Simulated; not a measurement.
Computed results, one entry a study.

**Lattice dynamics of CsBaSi (built on the sites of a database entry of BaLiSi)**

The structure is hexagonal, space group P-6m2 (No. 187). The conventional cell has a = 5.815 Å, b = 5.815 Å, c = 3.600 Å, α = 90.00°, β = 90.00°, γ = 120.00°. Nearest to Ba lie 2 Ba at 3.60 Å and 6 Si at 3.81 Å and 6 Cs at 3.81 Å. Nearest to Cs lie 3 Si at 3.36 Å and 2 Cs at 3.60 Å and 6 Ba at 3.81 Å. Nearest to Si lie 3 Cs at 3.36 Å and 2 Si at 3.60 Å and 6 Ba at 3.81 Å. Farther neighbours are not listed.

* method: DFT PBEsol, scalar-relativistic, plane waves, PAW
* program: unnamed code
* settings of one run: cutoff 420 eV, 10×10×10 k-mesh, 2×2×2 q-mesh, Methfessel-Paxton occupations, smearing width 0.15 eV
* cost: 5 runs, 3 min in all on 8 threads of Arm Neoverse V2, shared host (the runs of this entry)
* notes: The structure was built from a prototype and need not be the compound’s stable phase. The program’s warnings: vibrations at or below zero. With no gap, or one that is small against the smearing, the frequencies hang on the k mesh and the smearing, most of all near Kohn anomalies. The phonon runs are without spin polarisation, although the cell has an odd electron count. Spin-orbit coupling is left out, which can matter for the heavy elements here. The starting cell was built on a prototype and not taken from a measurement, so the phase need not exist. The q mesh stands for a supercell only 7.2 Å across, so branches between the solved wavevectors are rough. These are harmonic frequencies at zero temperature: anharmonic shifts, linewidths and thermal expansion are left out.
* space group after relaxation (within 0.01 Å): P-6m2
* volume per atom: 35.1 Å³
* electronic character: no gap on this mesh
* highest optical mode at the zone centre (no LO-TO term): 177 cm⁻¹
* lowest optical zone-centre mode: -77.6 cm⁻¹
* lowest mode on the q mesh (acoustic modes at Γ apart): -187 cm⁻¹
* highest frequency on the path or at a solved wavevector: 186 cm⁻¹
* imaginary modes on the 2×2×2 q mesh: yes

Modes are clearly imaginary (beyond 10i cm⁻¹) at 4 of the 4 irreducible wavevectors, most at q = (0, -0.5, -0.5) (187.1i cm⁻¹), so this structure is not a minimum of the energy. The optical modes at Γ span -78 to 177 cm⁻¹ (negative means imaginary).

[Hosts, paths, dates, database ids (printed as entryN), source tags and the programs' standing remarks are cut or masked in the printed files.]
